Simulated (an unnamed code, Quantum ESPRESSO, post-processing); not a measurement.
# Charging Re(0001), 4 layers, part 3 of 6

Aim: potential against charge for Re(0001), 4 layers facing a metal electrode, and the capacitance that follows.

Quantum ESPRESSO 7.5; plane-wave DFT, PBE, GBRV ultrasoft pseudopotentials; geometry by the unnamed code with PAW datasets.

So far. Step 3 (SCF with pw.x: charge -0.0198 e): Gauss's law asks for a slope of 180.95 q/A = -0.543 eV/Å in the gap; the run gives -0.543. Step 4 (SCF with pw.x: charge -0.0099 e): The electrode's potential over the Fermi level goes from 2.270 to 3.622 eV, the far face's from 5.159 to 5.160 eV.

## (5) Ground state

File q2.in:

```
&control
  prefix = 'q2'
  outdir = './out'
  pseudo_dir = './pseudo'
  calculation = 'scf'
  tprnfor = .true.
/
&system
  ibrav = 0
  nat = 4
  ntyp = 1
  ecutwfc = 40
  ecutrho = 200
  occupations = 'smearing'
  smearing = 'mv'
  degauss = 0.02
  assume_isolated = 'esm'
  esm_bc = 'bc3'
  tot_charge = 0.0
/
&electrons
  conv_thr = 1e-08
  mixing_beta = 0.4
  electron_maxstep = 120
  mixing_mode = 'local-TF'
  startingpot = 'file'
/
ATOMIC_SPECIES
  Re  186.2070  re_pbe_v1.2.uspp.F.UPF
CELL_PARAMETERS angstrom
  2.75999999997399 0.00000000000000 0.00000000000000
  1.37999999998699 2.39023011442253 0.00000000000000
  0.00000000000000 0.00000000000000 21.68610000000000
ATOMIC_POSITIONS crystal
  Re  0.666666666667 0.666666666667 -0.130549477470
  Re  0.000000000000 0.000000000000 -0.027778578170
  Re  0.666666666667 0.666666666667 0.079191880229
  Re  -0.000000000000 -0.000000000000 0.176661964270
K_POINTS automatic
  12 12 1 0 0 0
```

The run is started by

```console
> cp -r out/q1.save out/q2.save
> OMP_NUM_THREADS=1 mpirun -n 4 pw.x -nk 4 -in q2.in > q2.out
```

Output:

```text
[banner, memory and clock lines left out]
Program PWSCF v.7.5 starts
[...]
Message from routine setup:
[...]
number of electrons       =        60.00
     number of Kohn-Sham states=           36
     kinetic-energy cutoff     =      40.0000  Ry
     charge density cutoff     =     200.0000  Ry
[...]
number of k points=    19  Marzari-Vanderbilt smearing, width (Ry)=  0.0200
[...]
Dense  grid:    46103 G-vectors     FFT dimensions: (  24,  24, 192)
[...]
The initial density is read from file :
[...]
negative rho (up, down):  5.293E-01 0.000E+00
     Starting wfcs are   52 randomized atomic wfcs
[...]
negative rho (up, down):  5.287E-01 0.000E+00
[...]
estimated scf accuracy    <       1.40533650 Ry
[...]
negative rho (up, down):  5.289E-01 0.000E+00
[...]
estimated scf accuracy    <       0.07838369 Ry
[...]
negative rho (up, down):  5.290E-01 0.000E+00
[...]
estimated scf accuracy    <       0.00356438 Ry
[...]
negative rho (up, down):  5.291E-01 0.000E+00
[...]
estimated scf accuracy    <       0.01005815 Ry
[...]
negative rho (up, down):  5.291E-01 0.000E+00
[...]
estimated scf accuracy    <       0.00288527 Ry
[...]
negative rho (up, down):  5.290E-01 0.000E+00
[...]
estimated scf accuracy    <       0.00124710 Ry
[...]
negative rho (up, down):  5.290E-01 0.000E+00
[...]
estimated scf accuracy    <       0.00085394 Ry
[...]
negative rho (up, down):  5.290E-01 0.000E+00
[...]
estimated scf accuracy    <       0.00109274 Ry
[...]
negative rho (up, down):  5.290E-01 0.000E+00
[...]
estimated scf accuracy    <       0.00082778 Ry
[...]
negative rho (up, down):  5.290E-01 0.000E+00
[...]
estimated scf accuracy    <       0.00032280 Ry
[...]
negative rho (up, down):  5.291E-01 0.000E+00
[...]
estimated scf accuracy    <       0.00008477 Ry
[...]
negative rho (up, down):  5.291E-01 0.000E+00
[...]
estimated scf accuracy    <       0.00010313 Ry
[...]
negative rho (up, down):  5.292E-01 0.000E+00
[...]
estimated scf accuracy    <       0.00001147 Ry
[...]
negative rho (up, down):  5.292E-01 0.000E+00
[...]
estimated scf accuracy    <       0.00001214 Ry
[...]
negative rho (up, down):  5.292E-01 0.000E+00
[...]
estimated scf accuracy    <       0.00001429 Ry
[...]
negative rho (up, down):  5.293E-01 0.000E+00
[...]
estimated scf accuracy    <       0.00000578 Ry
[...]
negative rho (up, down):  5.293E-01 0.000E+00
[...]
estimated scf accuracy    <       0.00000353 Ry
[...]
negative rho (up, down):  5.293E-01 0.000E+00
[...]
estimated scf accuracy    <       0.00000070 Ry
[...]
negative rho (up, down):  5.293E-01 0.000E+00
[...]
estimated scf accuracy    <       0.00000009 Ry
[...]
negative rho (up, down):  5.293E-01 0.000E+00
[...]
estimated scf accuracy    <       0.00000011 Ry
[...]
negative rho (up, down):  5.293E-01 0.000E+00
[...]
estimated scf accuracy    <       0.00000014 Ry
[...]
negative rho (up, down):  5.293E-01 0.000E+00
[...]
estimated scf accuracy    <       0.00000021 Ry
[...]
negative rho (up, down):  5.293E-01 0.000E+00
[...]
estimated scf accuracy    <       0.00000001 Ry
[...]
negative rho (up, down):  5.293E-01 0.000E+00
[...]
the Fermi energy is    -4.9973 ev
!    total energy              =    -762.46315318 Ry
     estimated scf accuracy    <          3.5E-09 Ry
     smearing contrib. (-TS)   =       0.00321700 Ry
     internal energy E=F+TS    =    -762.46637018 Ry
[...]
one-electron contribution =  -64338.87660683 Ry
     hartree contribution      =   32146.23876158 Ry
     xc contribution           =    -210.09282354 Ry
     ewald contribution        =   31640.26429862 Ry
     convergence has been achieved in  24 iterations
     negative rho (up, down):  5.293E-01 0.000E+00
[...]
Total force =     0.064771     Total SCF correction =     0.000652
[...]
```

This step gave:

```
Fermi energy                                                   : -4.997 eV
vacuum line at the lower end of the cell, over the Fermi level : 5.157 eV
slope of the potential above                                   : 4.89e-5 eV/Å
vacuum line at the upper end of the cell, over the Fermi level : 4.997 eV
```

The run needed 24 iterations to bring the estimated error under 1e-08 Ry.

The electrode's potential over the Fermi level goes from 3.622 to 4.997 eV, the far face's from 5.160 to 5.157 eV.

## (6) Self-consistent run: charge 0.0099 e

q3.in, as its differences from the input of step 5:

```diff
@@ -1,3 +1,3 @@
 &control
-  prefix = 'q2'
+  prefix = 'q3'
   outdir = './out'
@@ -18,3 +18,3 @@
   esm_bc = 'bc3'
-  tot_charge = 0.0
+  tot_charge = 0.0099
 /
```

The run is started by

```console
> cp -r out/q2.save out/q3.save
> OMP_NUM_THREADS=1 mpirun -n 4 pw.x -nk 4 -in q3.in > q3.out
```

Output:

```text
[banner, memory and clock lines left out]
Program PWSCF v.7.5 starts
[...]
Message from routine setup:
[...]
number of electrons       =        59.99
     number of Kohn-Sham states=           36
     kinetic-energy cutoff     =      40.0000  Ry
     charge density cutoff     =     200.0000  Ry
[...]
number of k points=    19  Marzari-Vanderbilt smearing, width (Ry)=  0.0200
[...]
Dense  grid:    46103 G-vectors     FFT dimensions: (  24,  24, 192)
[...]
The initial density is read from file :
[...]
negative rho (up, down):  5.292E-01 0.000E+00
     Starting wfcs are   52 randomized atomic wfcs
[...]
negative rho (up, down):  5.287E-01 0.000E+00
[...]
estimated scf accuracy    <       1.41733627 Ry
[...]
negative rho (up, down):  5.289E-01 0.000E+00
[...]
estimated scf accuracy    <       0.07539304 Ry
[...]
negative rho (up, down):  5.291E-01 0.000E+00
[...]
estimated scf accuracy    <       0.00327084 Ry
[...]
negative rho (up, down):  5.291E-01 0.000E+00
[...]
estimated scf accuracy    <       0.01011171 Ry
[...]
negative rho (up, down):  5.290E-01 0.000E+00
[...]
estimated scf accuracy    <       0.00316254 Ry
[...]
negative rho (up, down):  5.290E-01 0.000E+00
[...]
estimated scf accuracy    <       0.00129264 Ry
[...]
negative rho (up, down):  5.289E-01 0.000E+00
[...]
estimated scf accuracy    <       0.00083058 Ry
[...]
negative rho (up, down):  5.289E-01 0.000E+00
[...]
estimated scf accuracy    <       0.00092709 Ry
[...]
negative rho (up, down):  5.289E-01 0.000E+00
[...]
estimated scf accuracy    <       0.00042454 Ry
[...]
negative rho (up, down):  5.290E-01 0.000E+00
[...]
estimated scf accuracy    <       0.00012599 Ry
[...]
negative rho (up, down):  5.290E-01 0.000E+00
[...]
estimated scf accuracy    <       0.00001991 Ry
[...]
negative rho (up, down):  5.291E-01 0.000E+00
[...]
estimated scf accuracy    <       0.00008046 Ry
[...]
negative rho (up, down):  5.292E-01 0.000E+00
[...]
estimated scf accuracy    <       0.00001203 Ry
[...]
negative rho (up, down):  5.292E-01 0.000E+00
[...]
estimated scf accuracy    <       0.00000880 Ry
[...]
negative rho (up, down):  5.293E-01 0.000E+00
[...]
estimated scf accuracy    <       0.00000470 Ry
[...]
negative rho (up, down):  5.293E-01 0.000E+00
[...]
estimated scf accuracy    <       0.00000519 Ry
[...]
negative rho (up, down):  5.293E-01 0.000E+00
[...]
estimated scf accuracy    <       0.00000026 Ry
[...]
negative rho (up, down):  5.293E-01 0.000E+00
[...]
estimated scf accuracy    <       0.00000017 Ry
[...]
negative rho (up, down):  5.293E-01 0.000E+00
[...]
estimated scf accuracy    <       0.00000012 Ry
[...]
negative rho (up, down):  5.293E-01 0.000E+00
[...]
estimated scf accuracy    <       0.00000014 Ry
[...]
negative rho (up, down):  5.293E-01 0.000E+00
[...]
the Fermi energy is    -6.3896 ev
!    total energy              =    -762.45900240 Ry
     estimated scf accuracy    <          5.7E-09 Ry
     smearing contrib. (-TS)   =       0.00317505 Ry
     internal energy E=F+TS    =    -762.46217745 Ry
[...]
one-electron contribution =  -64332.75381404 Ry
     hartree contribution      =   32140.11658477 Ry
     xc contribution           =    -210.08924681 Ry
     ewald contribution        =   31640.26429862 Ry
     convergence has been achieved in  21 iterations
     negative rho (up, down):  5.293E-01 0.000E+00
[...]
Total force =     0.064989     Total SCF correction =     0.000392
[...]
```

This step gave:

```
Fermi energy                                                   : -6.390 eV
vacuum line at the lower end of the cell, over the Fermi level : 5.165 eV
slope of the potential above                                   : 0.2715 eV/Å
vacuum line at the upper end of the cell, over the Fermi level : 6.390 eV
```

The electrode's potential over the Fermi level goes from 4.997 to 6.390 eV, the far face's from 5.157 to 5.165 eV.

## (7) SCF with pw.x: charge 0.0198 e

q4.in, as its differences from the input of step 6:

```diff
@@ -1,3 +1,3 @@
 &control
-  prefix = 'q3'
+  prefix = 'q4'
   outdir = './out'
@@ -18,3 +18,3 @@
   esm_bc = 'bc3'
-  tot_charge = 0.0099
+  tot_charge = 0.0198
 /
```

The run is started by

```console
> cp -r out/q3.save out/q4.save
> OMP_NUM_THREADS=1 mpirun -n 4 pw.x -nk 4 -in q4.in > q4.out
```

Output:

```text
[banner, memory and clock lines left out]
Program PWSCF v.7.5 starts
[...]
Message from routine setup:
[...]
number of electrons       =        59.98
     number of Kohn-Sham states=           36
     kinetic-energy cutoff     =      40.0000  Ry
     charge density cutoff     =     200.0000  Ry
[...]
number of k points=    19  Marzari-Vanderbilt smearing, width (Ry)=  0.0200
[...]
Dense  grid:    46103 G-vectors     FFT dimensions: (  24,  24, 192)
[...]
The initial density is read from file :
[...]
negative rho (up, down):  5.292E-01 0.000E+00
     Starting wfcs are   52 randomized atomic wfcs
[...]
negative rho (up, down):  5.287E-01 0.000E+00
[...]
estimated scf accuracy    <       1.40431939 Ry
[...]
negative rho (up, down):  5.289E-01 0.000E+00
[...]
estimated scf accuracy    <       0.07704964 Ry
[...]
negative rho (up, down):  5.290E-01 0.000E+00
[...]
estimated scf accuracy    <       0.00341143 Ry
[...]
negative rho (up, down):  5.291E-01 0.000E+00
[...]
estimated scf accuracy    <       0.00965265 Ry
[...]
negative rho (up, down):  5.290E-01 0.000E+00
[...]
estimated scf accuracy    <       0.00265972 Ry
[...]
negative rho (up, down):  5.290E-01 0.000E+00
[...]
estimated scf accuracy    <       0.00120840 Ry
[...]
negative rho (up, down):  5.289E-01 0.000E+00
[...]
estimated scf accuracy    <       0.00069579 Ry
[...]
negative rho (up, down):  5.289E-01 0.000E+00
[...]
estimated scf accuracy    <       0.00086174 Ry
[...]
negative rho (up, down):  5.289E-01 0.000E+00
[...]
estimated scf accuracy    <       0.00059111 Ry
[...]
negative rho (up, down):  5.290E-01 0.000E+00
[...]
estimated scf accuracy    <       0.00029039 Ry
[...]
negative rho (up, down):  5.290E-01 0.000E+00
[...]
estimated scf accuracy    <       0.00010035 Ry
[...]
negative rho (up, down):  5.291E-01 0.000E+00
[...]
estimated scf accuracy    <       0.00006264 Ry
[...]
negative rho (up, down):  5.291E-01 0.000E+00
[...]
estimated scf accuracy    <       0.00002092 Ry
[...]
negative rho (up, down):  5.292E-01 0.000E+00
[...]
estimated scf accuracy    <       0.00001733 Ry
[...]
negative rho (up, down):  5.292E-01 0.000E+00
[...]
estimated scf accuracy    <       0.00000860 Ry
[...]
negative rho (up, down):  5.293E-01 0.000E+00
[...]
estimated scf accuracy    <       0.00000231 Ry
[...]
negative rho (up, down):  5.293E-01 0.000E+00
[...]
estimated scf accuracy    <       0.00000078 Ry
[...]
negative rho (up, down):  5.293E-01 0.000E+00
[...]
estimated scf accuracy    <       0.00000058 Ry
[...]
negative rho (up, down):  5.293E-01 0.000E+00
[...]
estimated scf accuracy    <       0.00000010 Ry
[...]
negative rho (up, down):  5.293E-01 0.000E+00
[...]
estimated scf accuracy    <       0.00000005 Ry
[...]
negative rho (up, down):  5.293E-01 0.000E+00
[...]
estimated scf accuracy    <       0.00000005 Ry
[...]
negative rho (up, down):  5.293E-01 0.000E+00
[...]
estimated scf accuracy    <       0.00000001 Ry
[...]
negative rho (up, down):  5.293E-01 0.000E+00
[...]
the Fermi energy is    -7.7943 ev
!    total energy              =    -762.45383934 Ry
     estimated scf accuracy    <          3.0E-09 Ry
     smearing contrib. (-TS)   =       0.00312985 Ry
     internal energy E=F+TS    =    -762.45696919 Ry
[...]
one-electron contribution =  -64326.54544348 Ry
     hartree contribution      =   32133.90963761 Ry
     xc contribution           =    -210.08546194 Ry
     ewald contribution        =   31640.26429862 Ry
     convergence has been achieved in  23 iterations
     negative rho (up, down):  5.293E-01 0.000E+00
[...]
Total force =     0.064507     Total SCF correction =     0.000416
[...]
```

Read from the output:

| Item | Value |
| --- | --- |
| Fermi energy | -7.794 eV |
| vacuum line at the lower end of the cell, over the Fermi level | 5.162 eV |
| slope of the potential above | 0.5430 eV/Å |
| vacuum line at the upper end of the cell, over the Fermi level | 7.794 eV |

The electrode's potential over the Fermi level goes from 6.390 to 7.794 eV, the far face's from 5.165 to 5.162 eV.

## (8) Self-consistent run: charge 0.0396 e

q5.in, as its differences from the input of step 7:

```diff
@@ -1,3 +1,3 @@
 &control
-  prefix = 'q4'
+  prefix = 'q5'
   outdir = './out'
@@ -18,3 +18,3 @@
   esm_bc = 'bc3'
-  tot_charge = 0.0198
+  tot_charge = 0.0396
 /
```

The run is started by

```console
> cp -r out/q4.save out/q5.save
> OMP_NUM_THREADS=1 mpirun -n 4 pw.x -nk 4 -in q5.in > q5.out
```

Output:

```text
[banner, memory and clock lines left out]
Program PWSCF v.7.5 starts
[...]
Message from routine setup:
[...]
number of electrons       =        59.96
     number of Kohn-Sham states=           36
     kinetic-energy cutoff     =      40.0000  Ry
     charge density cutoff     =     200.0000  Ry
[...]
number of k points=    19  Marzari-Vanderbilt smearing, width (Ry)=  0.0200
[...]
Dense  grid:    46103 G-vectors     FFT dimensions: (  24,  24, 192)
[...]
The initial density is read from file :
[...]
negative rho (up, down):  5.291E-01 0.000E+00
     Starting wfcs are   52 randomized atomic wfcs
[...]
negative rho (up, down):  5.285E-01 0.000E+00
[...]
estimated scf accuracy    <       5.57730217 Ry
[...]
negative rho (up, down):  5.289E-01 0.000E+00
[...]
estimated scf accuracy    <       0.33209497 Ry
[...]
negative rho (up, down):  5.293E-01 0.000E+00
[...]
estimated scf accuracy    <       0.01215768 Ry
[...]
negative rho (up, down):  5.292E-01 0.000E+00
[...]
estimated scf accuracy    <       0.06135006 Ry
[...]
negative rho (up, down):  5.290E-01 0.000E+00
[...]
estimated scf accuracy    <       0.02749294 Ry
[...]
negative rho (up, down):  5.288E-01 0.000E+00
[...]
estimated scf accuracy    <       0.00317804 Ry
[...]
negative rho (up, down):  5.286E-01 0.000E+00
[...]
estimated scf accuracy    <       0.01159453 Ry
[...]
negative rho (up, down):  5.288E-01 0.000E+00
[...]
estimated scf accuracy    <       0.00069881 Ry
[...]
negative rho (up, down):  5.289E-01 0.000E+00
[...]
estimated scf accuracy    <       0.00378963 Ry
[...]
negative rho (up, down):  5.289E-01 0.000E+00
[...]
estimated scf accuracy    <       0.00165518 Ry
[...]
negative rho (up, down):  5.289E-01 0.000E+00
[...]
estimated scf accuracy    <       0.00139671 Ry
[...]
negative rho (up, down):  5.289E-01 0.000E+00
[...]
estimated scf accuracy    <       0.00028591 Ry
[...]
negative rho (up, down):  5.290E-01 0.000E+00
[...]
estimated scf accuracy    <       0.00001668 Ry
[...]
negative rho (up, down):  5.291E-01 0.000E+00
[...]
estimated scf accuracy    <       0.00009877 Ry
[...]
negative rho (up, down):  5.290E-01 0.000E+00
[...]
estimated scf accuracy    <       0.00047451 Ry
[...]
negative rho (up, down):  5.291E-01 0.000E+00
[...]
estimated scf accuracy    <       0.00008586 Ry
[...]
negative rho (up, down):  5.292E-01 0.000E+00
[...]
estimated scf accuracy    <       0.00005350 Ry
[...]
negative rho (up, down):  5.292E-01 0.000E+00
[...]
estimated scf accuracy    <       0.00000073 Ry
[...]
negative rho (up, down):  5.292E-01 0.000E+00
[...]
estimated scf accuracy    <       0.00000379 Ry
[...]
negative rho (up, down):  5.292E-01 0.000E+00
[...]
estimated scf accuracy    <       0.00000690 Ry
[...]
negative rho (up, down):  5.292E-01 0.000E+00
[...]
estimated scf accuracy    <       0.00000039 Ry
[...]
negative rho (up, down):  5.292E-01 0.000E+00
[...]
estimated scf accuracy    <       0.00000018 Ry
[...]
negative rho (up, down):  5.292E-01 0.000E+00
[...]
estimated scf accuracy    <       0.00000020 Ry
[...]
negative rho (up, down):  5.292E-01 0.000E+00
[...]
estimated scf accuracy    <       0.00000020 Ry
[...]
negative rho (up, down):  5.292E-01 0.000E+00
[...]
estimated scf accuracy    <       0.00000058 Ry
[...]
negative rho (up, down):  5.292E-01 0.000E+00
[...]
estimated scf accuracy    <       0.00000072 Ry
[...]
negative rho (up, down):  5.292E-01 0.000E+00
[...]
estimated scf accuracy    <       0.00000047 Ry
[...]
negative rho (up, down):  5.292E-01 0.000E+00
[...]
estimated scf accuracy    <       0.00000002 Ry
[...]
negative rho (up, down):  5.292E-01 0.000E+00
[...]
estimated scf accuracy    <       0.00000001 Ry
[...]
negative rho (up, down):  5.292E-01 0.000E+00
[...]
the Fermi energy is   -10.6395 ev
!    total energy              =    -762.44042884 Ry
     estimated scf accuracy    <          5.2E-09 Ry
     smearing contrib. (-TS)   =       0.00302876 Ry
     internal energy E=F+TS    =    -762.44345760 Ry
[...]
one-electron contribution =  -64313.99410731 Ry
     hartree contribution      =   32121.36411369 Ry
     xc contribution           =    -210.07776261 Ry
     ewald contribution        =   31640.26429862 Ry
     convergence has been achieved in  30 iterations
     negative rho (up, down):  5.292E-01 0.000E+00
[...]
Total force =     0.064535     Total SCF correction =     0.000463
[...]
```

Read from the output:

```
Fermi energy                                                   : -10.64 eV
vacuum line at the lower end of the cell, over the Fermi level : 5.160 eV
slope of the potential above                                   : 1.086 eV/Å
vacuum line at the upper end of the cell, over the Fermi level : 10.64 eV
```

The electrode's potential over the Fermi level goes from 7.794 to 10.639 eV, the far face's from 5.162 to 5.160 eV.

Gauss's law asks for a slope of 180.95 q/A = 1.086 eV/Å in the gap; the run gives 1.086.

Each curve counts from the Fermi level of its own run.

The potential energy (potential at -0.0198 e) oscillates, so the rows of the table below give means over windows of 2.26 Å about each position, cut where the curve ends. Its maxima inside the range that stand out by 2 % of the span (Å: eV): -1.7: -1.99, 0.6: -1.32, 2.8: -3.28, 6.2: 4.52. Its minima: -2.7: -14.3, -0.8: -14.6, 1.8: -14.5, 3.7: -14.3.

The runs together. The potential energy by z; means over each step:

```csv
z (Å),potential at -0.0198 e (eV),potential at -0.0099 e (eV),potential at 0 e (eV),potential at 0.0099 e (eV),potential at 0.0198 e (eV),potential at 0.0396 e (eV)
-9.71,5.16,5.16,5.16,5.16,5.16,5.16
-7.45,5.16,5.16,5.15,5.16,5.16,5.16
-5.19,4.54,4.54,4.53,4.54,4.54,4.54
-2.93,-9.09,-9.09,-9.09,-9.09,-9.09,-9.09
-0.67,-9.57,-9.57,-9.58,-9.57,-9.57,-9.57
1.59,-9.55,-9.56,-9.56,-9.55,-9.56,-9.56
3.85,-9.32,-9.32,-9.32,-9.33,-9.33,-9.34
6.11,3.97,4.11,4.26,4.42,4.59,4.94
8.37,3.61,4.29,4.99,5.72,6.45,7.95
10.63,2.67,3.82,5.00,6.19,7.40,9.85
```

## (9) Potential against charge, and the capacitance

Read from the output:

* mean capacitance (straight-line fit): 1.723 μF/cm²
* effective gap ε₀/C: 5.140 Å

Table of electrode's potential less the Fermi level by charge of the slab:

| charge of the slab (1e13 e/cm²) | electrode's potential less the Fermi level (eV) |
| --- | --- |
| -3.00 | 2.27 |
| -1.50 | 3.62 |
| 0.00 | 5.00 |
| 1.50 | 6.39 |
| 3.00 | 7.79 |
| 6.00 | 10.6 |

Differential capacitance against charge of the slab:

```csv
charge of the slab (1e13 e/cm²),differential capacitance (μF/cm²)
-2.25,1.78
-0.75,1.75
0.75,1.73
2.25,1.71
4.50,1.69
```

(Continued in part 4 of 6.)

[Logs are printed without paths, hosts, clocks, repeated set-up lines and the standing remarks that a program may print on its own settings, such as how far it seeks lower states.]

[Hosts, paths, dates, database ids (printed as entryN), source tags and the programs' standing remarks are cut or masked in the printed files.]

[Maps of the electrostatic potential energy from the unnamed code leave out the sawtooth potential of an applied field or a dipole correction, so their vacuum need not be flat; planar profiles and work functions include it.]
